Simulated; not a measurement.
**From PBE to G0W0: SnS2/SnS2/SnS2 (1T multilayer)**

Wanted: the fundamental gap of SnS2/SnS2/SnS2 (1T multilayer) with a many-body correction, and what it costs.

Program: an electronic-structure code. Level of theory: PBE, then G0W0 on it, plane waves, PAW. Results are calculated unless marked as measured.

## Step 1: The structure

The cell holds 9 atoms: 3 Sn and 6 S. Its edges and angles: a = 3.700 Å, b = 3.700 Å, c = 56.600 Å, α = 90.0°, β = 90.0°, γ = 120.0°. Regions: layer 1 (SnS2), 3 atoms (1 Sn and 2 S); layer 2 (SnS2), 3 atoms (1 Sn and 2 S); layer 3 (SnS2), 3 atoms (1 Sn and 2 S). Vacuum lies along c.

The start is a generated structure, not a measured one. At the settings of the band run the largest force is still 0.09 eV/Å. The Coulomb interaction is cut off across the vacuum.

## Step 2: Relaxing the structure

A relaxation at this level of theory: leftover forces would pass straight into the levels.

This step: DFT, PBE-D3(BJ), plane waves, PAW; PAW set soft_1.

input.yaml

```yaml
crystal:
  lattice:
    - [3.7, 0.0, 0.0]
    - [-1.85, 3.204293994, 0.0]
    - [0.0, 0.0, 56.6]
  atoms:
    - { symbol: Sn, position: [0.0, 0.0, 0.3957597173] }
    - { symbol: S, position: [0.3333333333, 0.6666666667, 0.4213780919] }
    - { symbol: S, position: [0.6666666667, 0.3333333333, 0.3701413428] }
    - { symbol: Sn, position: [0.0, 0.0, 0.5] }
    - { symbol: S, position: [0.3333333333, 0.6666666667, 0.5256183745] }
    - { symbol: S, position: [0.6666666667, 0.3333333333, 0.4743816255] }
    - { symbol: Sn, position: [0.0, 0.0, 0.6042402827] }
    - { symbol: S, position: [0.3333333333, 0.6666666667, 0.6298586572] }
    - { symbol: S, position: [0.6666666667, 0.3333333333, 0.5786219081] }
  periodic: [true, true, false]
kpoints:
  mp_grid: { grid: [6, 6, 1] }
hamiltonian:
  xc: pbe
  dispersion: d3bj
  pseudopotentials: { kind: paw, paw: { folder: soft_1 } }
scf:
  occupations: { method: fermi_dirac, width: 0.02 }
relax:
  f_tol: 0.01
  max_steps: 100
  cell: {}
```

Started as:

```
> dft run input.yaml --threads 3 --pin off --max-ram 92160MiB --backend cuda --events-out ev --progress --plain --runs-dir out --devices 1 --max-vram 13GiB
```

Numbers of over 12 decimals in the logs are rounded to 6 here.

What it wrote:

```text
GPUs: using 1 of 1 available (devices: 1).
Engine: dft, x86_64-unknown-linux-gnu
Pseudopotentials: kind: paw
Pseudopotential: Sn, paw, valence charge 14, recommended cutoff 420 eV (normal), soft_1/Sn.paw
Pseudopotential: S, paw, valence charge 6, recommended cutoff 420 eV (normal), soft_1/S.paw
Functional definition: PBE
  parameter kappa = 0.804
  parameter beta = 0.066725
  exchange = pbe_x(kappa = kappa, mu = beta*pi^2/3)
  correlation = pbe_c(beta = beta)
device memory: the entry about to start is reckoned to put 4.9 GiB on a device that reports 43.1 GiB free (of which the cap on the GPU budget leaves the run 13.0 GiB)
GPU FFT provider: cuFFT
GPU libraries: cuBLAS 13.8.2, cuFFT 12.4.0, cuSOLVER 12.3.4
Crystal: 9 atoms, lattice volume = 671.043 Å³
Basis set: ecut = 420 eV, 13125 PW (Γ), exchange–correlation on 50×50×768 points (8 copies of the dense FFT grid, shifted against one another)
Bands: 48, of which v1, the nominal top of the filled ones, is band 39 counted from 1 (38 counted from 0)
Symmetry: 12 space group operations
Space group: P-3m1 (ITA 164), of the structure as read, at distance tolerance 8.8e-5 Å
k-points: 7 of 36
Non-local potential: Sn, projectors of the file, l = 0: 2, l = 1: 2, l = 2: 2, l = 3: 1
Non-local potential: S, projectors of the file, l = 0: 2, l = 1: 2, l = 2: 1
PAW form: soft (Blöchl's): semilocal exchange-correlation on the pseudo side does not see the compensation charge
PAW one-centre angular grid: Sn, 590 points (default); XC on 64 Gauss nodes
PAW one-centre angular grid: S, 110 points (default); XC on 64 Gauss nodes
Initial density: superposition of atomic densities (neutral atoms: chi_scale 0, normalization atom)
Initial wavefunctions: pseudopotential atomic-orbital guess
GPU buffer pool allocated for 240000 grid points (all kernels)
GPU transforms: local potential and band sums: pruned to the plane-wave sphere, on 25×25×384
Functional: x = pbe(κ = 0.804, μ = 0.219515), c = pbe(β = 0.066725)
SCF iter   1: F=—  HF=-23492.717749 eV  |F-HF|=—  |Δ(HF+E_count)|=         —  Δρ=2.26e-2  dr2=5.45e0  ethr=3.10e-3  ⟨swp⟩=18.0  Hψ=2601  notcnv=0
preconditioner: auto → Resta (q_TF=auto, 1.906 Å⁻¹)  ε∞=1.7  [insulator: Δε(μ)=2.095 eV  Ē_g=15.134 eV  σ=0.020 eV  W_gap=1.00  n_scr=34 (ndim 8)  ℏωp=12.7 eV  f_vac=0.675  D(μ)=0.00/eV (n_scr^D=0)  ε∞_Penn≈1.7  vacuum switching on, ρ_ref=1.7e-2 e/Å³]
SCF iter   2: F=—  HF=-23491.191277 eV  |F-HF|=—  |Δ(HF+E_count)|=    1.53e0  Δρ=9.35e-3  dr2=4.78e-1  ethr=3.10e-3  ⟨swp⟩=5.0  Hψ=919  notcnv=0  defer=22
SCF iter   3: F=—  HF=-23491.131303 eV  |F-HF|=—  |Δ(HF+E_count)|=   6.00e-2  Δρ=4.48e-3  dr2=8.67e-2  ethr=6.13e-4  ⟨swp⟩=4.1  Hψ=649  notcnv=0  defer=22
SCF iter   4: F=—  HF=-23491.135982 eV  |F-HF|=—  |Δ(HF+E_count)|=   4.68e-3  Δρ=9.30e-4  dr2=5.47e-3  ethr=1.11e-4  ⟨swp⟩=3.7  Hψ=715  notcnv=0  defer=22
SCF iter   5: F=—  HF=-23491.137320 eV  |F-HF|=—  |Δ(HF+E_count)|=   1.34e-3  Δρ=3.42e-4  dr2=6.60e-3  ethr=7.01e-6  ⟨swp⟩=4.0  Hψ=784  notcnv=0  defer=22
SCF iter   6: F=—  HF=-23491.136894 eV  |F-HF|=—  |Δ(HF+E_count)|=   4.26e-4  Δρ=1.89e-4  dr2=1.92e-3  ethr=7.01e-6  ⟨swp⟩=3.4  Hψ=506  notcnv=0  defer=22
SCF iter   7: F=—  HF=-23491.136629 eV  |F-HF|=—  |Δ(HF+E_count)|=   2.65e-4  Δρ=6.45e-5  dr2=1.68e-4  ethr=2.47e-6  ⟨swp⟩=2.3  Hψ=408  notcnv=0  defer=22
SCF iter   8: F=—  HF=-23491.136660 eV  |F-HF|=—  |Δ(HF+E_count)|=   3.09e-5  Δρ=1.99e-5  dr2=7.58e-6  ethr=2.15e-7  ⟨swp⟩=3.0  Hψ=517  notcnv=0  defer=22
SCF iter   9: F=—  HF=-23491.136942 eV  |F-HF|=—  |Δ(HF+E_count)|=   2.82e-4  Δρ=7.73e-6  dr2=3.71e-7  ethr=9.72e-9  ⟨swp⟩=3.4  Hψ=724  notcnv=0  defer=22
SCF iter  10: F=-23491.136942 eV  HF=-23491.136942 eV  |F-HF|=1.20e-8  |Δ(HF+E_count)|=   6.33e-9  Δρ=2.07e-6  dr2=3.13e-8  ethr=1.28e-10  ⟨swp⟩=7.6  Hψ=1763  notcnv=0
SCF 1 converged in 10 iterations: F = -23491.136942 eV  dr2 = 3.13e-8
  greatest PAW one-centre occupation: 0.993 electrons in one spin orbital (limit 2), on the Sn atom at site 6 (counted from 0), in its partial waves of l = 2
relax step   1: F+E_penalty+E_count = -23491.13694166 eV  Δ(F+E_penalty+E_count) = +0.000e0 eV  max|allowed force component| = 2.328e-1 eV/Å  Δτ_max = 0.0000 Å  P = -1.238 N/m  Ω = 671.043 Å³  fix = [c, alpha, beta]  reactions: c +0.000 N/m  (10 SCF iters, dr2 threshold 1.00e-7 eV, accepted)
[...]
relax step   2: F+E_penalty+E_count = -23491.06495672 eV  Δ(F+E_penalty+E_count) = +7.198e-2 eV  max|allowed force component| = 5.602e-1 eV/Å  Δτ_max = 0.1909 Å  P = +0.863 N/m  Ω = 645.459 Å³  energy of the carried Pulay correction = +6.321e-4 eV  fix = [c, alpha, beta]  (8 SCF iters, dr2 threshold 9.00e-7 eV, rejected (line search))
[...]
relax step   3: F+E_penalty+E_count = -23491.16908690 eV  Δ(F+E_penalty+E_count) = -3.215e-2 eV  max|allowed force component| = 9.442e-3 eV/Å  Δτ_max = 0.0931 Å  P = -0.378 N/m  Ω = 661.594 Å³  energy of the carried Pulay correction = +2.306e-4 eV  fix = [c, alpha, beta]  reactions: c -0.000 N/m  (11 SCF iters, accepted)
[...]
relax step   4: F+E_penalty+E_count = -23491.16968646 eV  Δ(F+E_penalty+E_count) = -5.996e-4 eV  max|allowed force component| = 2.551e-3 eV/Å  Δτ_max = 0.0170 Å  P = +0.013 N/m  Ω = 660.000 Å³  energy of the carried Pulay correction = +2.698e-4 eV  fix = [c, alpha, beta]  reactions: c +0.000 N/m  (8 SCF iters, dr2 threshold 5.86e-8 eV, accepted)
[...]
relax step   5: F+E_penalty+E_count = -23491.16942881 eV  Δ(F+E_penalty+E_count) = +2.577e-4 eV  max|allowed force component| = 2.529e-3 eV/Å  Δτ_max = 0.0000 Å  P = +0.011 N/m  Ω = 660.000 Å³  fix = [c, alpha, beta]  reactions: c +0.000 N/m  stress off target by 1.14e-2 N/m on what of the cell is left free  SCF on the basis re-selected at this cell (its energy is not comparable with the rows above)  (8 SCF iters)
basis re-selected at this cell: Δ(F+E_penalty+E_count) = +2.577e-4 eV, ΔP = -0.001 N/m vs the last step (what re-selecting the basis moved, of the pressure what is left beyond the Pulay correction that the steps carried, after the strain that the cell walked since its last selection, with what the two solves' SCF thresholds leave and, on support functions, any second-order correction that the steps lacked; it is no m [...]
SCF converged after 8 iterations
Free energy (F): -23491.169429 eV
Harris-Foulkes:  -23491.169429 eV  (|F-HF|=1.53e-10)
Internal energy: -23491.169429 eV  (E = F + TS)
E sigma→0 (E₀):  -23491.169429 eV
Fermi energy:    -5.956610 eV
--- Per-component energies (eV) ---
  E_band       = -1378.427989
  E_kinetic    = 1137.011176
  E_local      = -407175.733686  (includes V_loc(G=0)·N_el)
  E_nonlocal   = 643.193883
  E_hartree    = 202894.428096
  E_xc         = -907.040216
  E_vxc        = -732.332207  (∫ρ·V_xc dr)
  E_paw        = -16767.319257  (= ΣΔE_a)
  E_vpaw       = -1039.424340  (= ΣTr[D̂ρ^β])
  E_aug_tail   = 0.000883  (compensation charges beyond the density's cutoff)
  E_ewald      = 196686.933697
  E_disp       = -2.644005  (pairwise vdW)
  E_smearing   = -0.000000  (= −TS)
  E_closure    = -0.000000  (closes the sum)
  Σ components = -23491.169429   (vs F -23491.169429, Δ=0.00e0)
--- Forces (eV/Å), atoms counted from 1 ---
  atom   1  Sn    -0.00000000     0.00000000     0.00139678
  atom   2  S      0.00000000     0.00000000     0.00252878
  atom   3  S     -0.00000000    -0.00000000    -0.00042340
  atom   4  Sn     0.00000000     0.00000000     0.00000000
  atom   5  S      0.00000000     0.00000000     0.00219818
  atom   6  S      0.00000000    -0.00000000    -0.00219818
  atom   7  Sn     0.00000000    -0.00000000    -0.00139678
  atom   8  S      0.00000000     0.00000000     0.00042340
  atom   9  S     -0.00000000    -0.00000000    -0.00252878
  max |Σ_I F_I| component: 3.70e-17 eV/Å
--- 2D stress c σ (N/m, compression-positive) ---
        0.011425      -0.000000       0.000000
       -0.000000       0.011425       0.000000
        0.000000       0.000000       0.000000
  P = ½ c Tr σ = 0.0114 N/m
--- Band table (eV; the first three rows and the last of 7) ---
  k-point 0: bands = [... 35 lower, -6.8877, -6.8737, -6.8488, -6.8488, -4.6454, -4.1977, -3.7553, -2.9806, ... 5 higher]
  k-point 1: bands = [... 35 lower, -6.9064, -6.8005, -6.7553, -6.7289, -3.9844, -3.8454, -3.7109, -2.1712, ... 5 higher]
  k-point 2: bands = [... 35 lower, -7.1022, -6.9814, -6.9558, -6.8425, -4.8885, -4.6571, -4.4923, -1.9342, ... 5 higher]
  k-point 6: bands = [... 35 lower, -7.4330, -7.4330, -7.0433, -7.0433, -4.5343, -4.1430, -3.7569, -1.1106, ... 5 higher]
--- Relaxed structure (4 steps of the walk, 3 accepted, 1 SCFs on fresh bases) ---
  F+E_penalty+E_count = -23491.16942881 eV   max|allowed force component| = 2.529e-3 eV/Å   (the final SCF, on the basis selected at the relaxed cell)
  cell:  # Å, volume = 660.0002 Å³
    - [3.669429, 0.0, 0]
    - [-1.834715, 3.177819, 0]
    - [0, 0, 56.6]
  atoms:
    - { symbol: Sn, position: [0, 0, 0.397197] }
    - { symbol: S, position: [0.333333, 0.666667, 0.423325] }
    - { symbol: S, position: [0.666667, 0.333333, 0.371025] }
    - { symbol: Sn, position: [0, 0, 0.5] }
    - { symbol: S, position: [0.333333, 0.666667, 0.526113] }
    - { symbol: S, position: [0.666667, 0.333333, 0.473887] }
    - { symbol: Sn, position: [0, 0, 0.602803] }
    - { symbol: S, position: [0.333333, 0.666667, 0.628975] }
    - { symbol: S, position: [0.666667, 0.333333, 0.576675] }
```

It took 16 s on 1 × NVIDIA H100 80GB HBM3 (shared by 6 runs) with 3 threads of AMD EPYC 7R13 (Zen 3), shared host; peak memory 1.1 GiB; 19 s of CPU time.

Relaxation path:

| step | energy less that of the first step (eV) | largest force component (eV/Å) | volume (Å³) |
| --- | --- | --- | --- |
| 1 | 0.0000 | 0.2328 | 671.04 |
| 2 | 0.0720 | 0.5602 | 645.46 |
| 3 | -0.0321 | 0.0094 | 661.59 |
| 4 | -0.0327 | 0.0026 | 660.00 |
| 5* | -0.0325 | 0.0025 | 660.00 |

Relaxation steps marked * repeat the geometry before them on a plane-wave basis chosen anew for their cell, so energy and pressure can jump there. Relaxation step 2 was tried and not accepted.

Forces are held to the 12 operations that the run works with; a distortion that breaks them can't arise in this run.

| cell as run | before | after | change |
| --- | --- | --- | --- |
| a (Å) | 3.700 | 3.669 | -0.8 % |
| b (Å) | 3.700 | 3.669 | -0.8 % |

The atoms that moved most (Å, along periodic axes as changes of fractional coordinates times the final cell, across vacuum about the mean position):

| atom | dx | dy | dz | length |
| --- | --- | --- | --- | --- |
| S2 | 0.000 | 0.000 | 0.110 | 0.110 |
| S9 | 0.000 | 0.000 | -0.110 | 0.110 |
| Sn1 | 0.000 | 0.000 | 0.081 | 0.081 |
| Sn7 | 0.000 | 0.000 | -0.081 | 0.081 |
| S3 | 0.000 | 0.000 | 0.050 | 0.050 |
| S8 | 0.000 | 0.000 | -0.050 | 0.050 |
| S6 | 0.000 | 0.000 | -0.028 | 0.028 |
| S5 | 0.000 | 0.000 | 0.028 | 0.028 |

## Step 3: The PBE band structure

Levels along a band path, at the cheap level, show where the edges lie and whether the meshes to come will hold them.

This step: DFT, PBE, plane waves, PAW; PAW set soft_1.

The cell differs from the one that the last finished run ended in (c 56.600 → 52.400 Å).

input.yaml

```yaml
crystal:
  lattice:
    - [3.6694290273, 0.0, 0.0]
    - [-1.8347145136, 3.177818755, 0.0]
    - [0.0, 0.0, 52.4]
  atoms:
    - { symbol: Sn, position: [0.0, 0.0, 0.3889568401] }
    - { symbol: S, position: [0.3333333333, 0.6666666667, 0.4171788905] }
    - { symbol: S, position: [0.6666666667, 0.3333333333, 0.3606875406] }
    - { symbol: Sn, position: [0.0, 0.0, 0.5] }
    - { symbol: S, position: [0.3333333333, 0.6666666667, 0.5282058993] }
    - { symbol: S, position: [0.6666666667, 0.3333333333, 0.4717941007] }
    - { symbol: Sn, position: [0.0, 0.0, 0.6110431599] }
    - { symbol: S, position: [0.3333333333, 0.6666666667, 0.6393124594] }
    - { symbol: S, position: [0.6666666667, 0.3333333333, 0.5828211095] }
  periodic: [true, true, false]
kpoints:
  mp_grid: { grid: [6, 6, 1] }
  band_path:
    path:
      - [0, 0, 0]
      - [0.5, 0, 0]
      - [0.3333333333333, 0.3333333333333, 0]
      - [0, 0, 0]
    npoints: 10
hamiltonian:
  xc: pbe
  pseudopotentials: { kind: paw, paw: { folder: soft_1 } }
scf:
  occupations: { method: fermi_dirac, width: 0.02 }
  n_extra_bands: 7
output:
  eigenvalues: true
  forces: true
  stress: true
  write_density: true
  write_potential: true
  elf: true
  volumetric_format: npy
```

What it wrote:

```text
[...]
GPUs: using 1 of 1 available (devices: 1).
[...]
GPU FFT provider: cuFFT
GPU libraries: cuBLAS 13.8.2, cuFFT 12.4.0, cuSOLVER 12.3.4
Crystal: 9 atoms, lattice volume = 611.025 Å³
Basis set: ecut = 420 eV, 11923 PW (Γ), exchange–correlation on 50×50×720 points (8 copies of the dense FFT grid, shifted against one another)
Bands: 46, of which v1, the nominal top of the filled ones, is band 39 counted from 1 (38 counted from 0)
Symmetry: 12 space group operations
[...]
k-points: 7 of 36
[...]
GPU buffer pool allocated for 225000 grid points (all kernels)
[...]
SCF iter   1: F=—  HF=-23490.060397 eV  |F-HF|=—  |Δ(HF+E_count)|=         —  Δρ=2.35e-2  dr2=5.34e0  ethr=3.10e-3  ⟨swp⟩=18.6  Hψ=2412  notcnv=0
[...]
SCF iter  11: F=-23488.525423 eV  HF=-23488.525423 eV  |F-HF|=2.10e-8  |Δ(HF+E_count)|=   1.81e-7  Δρ=1.26e-6  dr2=2.87e-8  ethr=1.28e-10  ⟨swp⟩=30.4  Hψ=4494  notcnv=0
SCF 1 converged in 11 iterations: F = -23488.525423 eV  dr2 = 2.87e-8
[...]
NSCF: frozen V_eff on 31 k-points
SCF converged after 11 iterations
Free energy (F): -23488.525423 eV
[...]
Internal energy: -23488.525423 eV  (E = F + TS)
E sigma→0 (E₀):  -23488.525423 eV
Fermi energy:    -5.956507 eV
[...]
--- Forces (eV/Å), atoms counted from 1 ---
  atom   1  Sn    -0.00000000     0.00000000    -0.06783327
  atom   2  S      0.00000000     0.00000000    -0.02249857
  atom   3  S      0.00000000    -0.00000000    -0.08759098
  atom   4  Sn     0.00000000     0.00000000     0.00000000
  atom   5  S     -0.00000000     0.00000000    -0.00857040
  atom   6  S      0.00000000    -0.00000000     0.00857040
  atom   7  Sn     0.00000000    -0.00000000     0.06783327
  atom   8  S     -0.00000000     0.00000000     0.08759098
  atom   9  S      0.00000000    -0.00000000     0.02249857
  max |Σ_I F_I| component: 3.12e-17 eV/Å
--- 2D stress c σ (N/m, compression-positive) ---
        3.847761      -0.000000       0.000000
       -0.000000       3.847761       0.000000
        0.000000       0.000000       0.000000
  P = ½ c Tr σ = 3.8478 N/m
--- Band table (eV; the first three rows and the last of 7) ---
  k-point 0: bands = [... 35 lower, -6.8876, -6.8736, -6.8487, -6.8487, -4.6453, -4.1976, -3.7552, -2.9804, ... 3 higher]
  k-point 1: bands = [... 35 lower, -6.9062, -6.8004, -6.7552, -6.7288, -3.9842, -3.8454, -3.7107, -2.1711, ... 3 higher]
  k-point 2: bands = [... 35 lower, -7.1021, -6.9813, -6.9558, -6.8424, -4.8884, -4.6570, -4.4921, -1.9340, ... 3 higher]
  k-point 6: bands = [... 35 lower, -7.4329, -7.4329, -7.0432, -7.0432, -4.5342, -4.1429, -3.7568, -1.1105, ... 3 higher]
```

Wall time 10 s (1 × NVIDIA H100 80GB HBM3 (shared by 6 runs) with 3 threads); peak memory 1.1 GiB.

Numbers from this step:

- filled bands: 39
- gap: 1.472 eV
- valence top at: k = (0.100, 0.100, 0.000)
- conduction bottom at: k = (0.450, 0.000, 0.000)
- least direct gap: 1.717 eV
- cell height: 52.4 Å
- thickness between outer atoms: 14.60 Å
- ionisation potential (top face): 6.674 eV
- electron affinity (top face): 5.202 eV

The gap is indirect, with the least direct gap 0.25 eV higher.

The electronic bands at the labelled points (eV, zero at the top of the highest nominally filled band):

| point | band 36 | band 37 | band 38 | band 39 | band 40 | band 41 | band 42 | band 43 |
| --- | --- | --- | --- | --- | --- | --- | --- | --- |
| Γ | -0.21 | -0.20 | -0.17 | -0.17 | 2.03 | 2.48 | 2.92 | 3.69 |
| halfway | -0.32 | -0.19 | -0.15 | -0.09 | 2.23 | 2.48 | 2.69 | 4.71 |
| M | -0.59 | -0.54 | -0.38 | -0.25 | 1.47 | 1.48 | 1.67 | 4.55 |
| halfway | -0.79 | -0.68 | -0.46 | -0.32 | 2.14 | 2.24 | 2.33 | 5.36 |
| K | -0.76 | -0.76 | -0.37 | -0.37 | 2.14 | 2.53 | 2.92 | 5.56 |
| halfway | -0.84 | -0.59 | -0.22 | -0.07 | 2.73 | 2.76 | 2.76 | 5.38 |
| Γ | -0.21 | -0.20 | -0.17 | -0.17 | 2.03 | 2.48 | 2.92 | 3.69 |

Electrostatic potential energy in the ca plane at fractional y = 0.000, with atoms of Sn within 0.2 Å of it. With pseudopotentials it is smooth inside the atoms' cores, unlike the true potential.

Ten even steps from '0' (-34 eV) to '9' (0 eV), each cell a mean:
```
99999999999999999999850594068999999985059405
99999999999999999999872000378999999987200037
99999999999999999999886434788999999988643478
99999999999999999998888778888899999888877888
99999999999999999988788888887899998878888888
99999999999999999998788888887899999878888888
99999999999999999998887666788899999888766678
99999999999999999999874101578999999987410157
99999999999999999999860251168999999986025116
99999999999999999999840896058999999984089605
```
Columns run along c (16.0 Å, from fractional 0.22 to 0.53 of the cell; values clipped at the 3rd and 97th percentile), rows up along a (3.7 Å). Atoms in or near the plane, at fractional coordinates: Sn at (0.39, 0.00), Sn at (0.50, 0.00).

Valence density in the ca plane at fractional y = 0.000, with atoms of Sn within 0.2 Å of it. It is the smooth field of the valence electrons, not physical close to the nuclei.

Ten steps, logarithmic in the rise over the least value, from '0' (0 e/Å³) to '9' (11 e/Å³), each cell a mean:
```
00000000000000000000126898521000000012689852
00000000000000000001124676321100000112467632
00000000000000000011222333222110001122233322
00000000000000000012222222222210011222222222
00000000000000000122322111223211012232211122
00000000000000000112222112222211011222211222
00000000000000000012222222222210001222222222
00000000000000000001123454321100000112345432
00000000000000000000125787421000000012578742
00000000000000000000126999621000000013699962
```
Columns run along c (16.0 Å, from fractional 0.22 to 0.53 of the cell), rows up along a (3.7 Å). Atoms in or near the plane, at fractional coordinates: Sn at (0.39, 0.00), Sn at (0.50, 0.00).

(Part 1 of 2 ends here.)

[Paths, hosts, dates, memory and timing lines, banners, echoed tables and standing remarks are left out of the program output.]

[Logs are printed without paths, hosts, clocks, repeated set-up lines and the standing remarks that a program may print on its own settings, such as how far it seeks lower states.]

[Runs of the session that timed out or met a known fault of the program may be left out.]

[Cells called generated may have been cut or substituted from an entry of the Crystallography Open Database or the Materials Project.]

[Hosts, paths, dates, database ids (printed as entryN), source tags and the programs' standing remarks are cut or masked in the printed files.]
